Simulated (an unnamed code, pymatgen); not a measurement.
## From a powder pattern to the unit cell

A single-phase powder gives the lines below with neutrons of λ = 1.909 Å (absorption by In left out). Its formula is InAsOs5. Its calculated density is 17.54 g/cm³.

Simulated with pymatgen: kinematic powder neutron diffraction, constant wavelength, bound coherent scattering lengths of natural elements, Lorentz factor 1/(sin² θ cos θ), nuclear scattering alone; isotropic B of 0.41 Å² (Os), 0.37 Å² (In) and 0.5 Å² (As). Listed are lines of intensity 2 or more between 5° and 90°.

| 2θ (°) | d (Å) | I |
| --- | --- | --- |
| 27.250 | 4.0520 | 8.3 |
| 33.735 | 3.2895 | 4.4 |
| 38.919 | 2.8652 | 11.2 |
| 42.613 | 2.6269 | 13.7 |
| 43.893 | 2.5539 | 6.8 |
| 51.602 | 2.1930 | 9.6 |
| 52.436 | 2.1605 | 100.0 |
| 56.215 | 2.0260 | 51.9 |
| 63.570 | 1.8121 | 3.6 |
| 66.474 | 1.7415 | 7.5 |
| 67.189 | 1.7251 | 5.3 |
| 70.947 | 1.6448 | 9.3 |
| 73.936 | 1.5872 | 5.7 |
| 77.557 | 1.5240 | 2.7 |
| 79.793 | 1.4881 | 19.8 |
| 83.560 | 1.4326 | 29.1 |

Find the lattice, the cell and the symmetry.

The lines index on tetragonal axes, where 1/d² = (h² + k²)/a² + l²/c². Least squares over the listed lines gives 1/a² = 0.060906 and 1/c² = 0.023103 Å⁻².

| 2θ (°) | 1/d² obs | hkl | 1/d² calc |
| --- | --- | --- | --- |
| 27.250 | 0.06091 | 100 | 0.06091 |
| 33.735 | 0.09241 | 002 | 0.09241 |
| 38.919 | 0.12182 | 110 | 0.12181 |
| 42.613 | 0.14492 | 111 | 0.14492 |
| 43.893 | 0.15332 | 102 | 0.15332 |
| 51.602 | 0.20793 | 003 | 0.20793 |
| 52.436 | 0.21423 | 112 | 0.21423 |
| 56.215 | 0.24363 | 200 | 0.24363 |
| 63.570 | 0.30453 | 210 | 0.30453 |
| 66.474 | 0.32974 | 113 | 0.32974 |
| 67.189 | 0.33604 | 202 | 0.33604 |
| 70.947 | 0.36965 | 004 | 0.36965 |
| 73.936 | 0.39694 | 212 | 0.39694 |
| 77.557 | 0.43056 | 104 | 0.43056 |
| 79.793 | 0.45155 | 203 | 0.45155 |
| 83.560 | 0.48725 | 220 | 0.48725 |

Cell: a = 4.0520 Å, c = 6.5791 Å; volume 108.0 Å³.

In the true structure no condition holds for general hkl: the lattice is primitive. The space group sets no further condition on zones or rows. Absences alone leave P4, P-4, P4/m, P422, P4mm, P-42m, P-4m2 and P4/mmm; intensities must choose among them.

Z = ρV/(1.6605 M) = 17.54 × 108.0/(1.6605 × 1140.89) = 1.00, so Z = 1.

The structure behind the pattern is InAsOs₅ in P4/mmm (no. 123):

| site | atom | x | y | z |
| --- | --- | --- | --- | --- |
| 1a | Os | 0 | 0 | 0 |
| 4i | Os | 1/2 | 0 | 0.7121 |
| 1c | In | 1/2 | 1/2 | 0 |
| 1b | As | 0 | 0 | 1/2 |

The structure is made up (other elements in a known structure type) and was relaxed with DFT (PBEsol) in that symmetry; it need not be stable.

Run times and hardware (InAsOs5), all on 4 threads of Arm Neoverse V2, shared host:

| program | run | level | atoms | k-mesh | cutoff | wall time |
| --- | --- | --- | --- | --- | --- | --- |
| pymatgen | neutron powder pattern | – | – | – | – | 1.2 s |
| unnamed code | cell relaxation | PBEsol | 7 | 7×7×4 | 420 eV | 17 s |

[A formula made up here can match a known compound.]
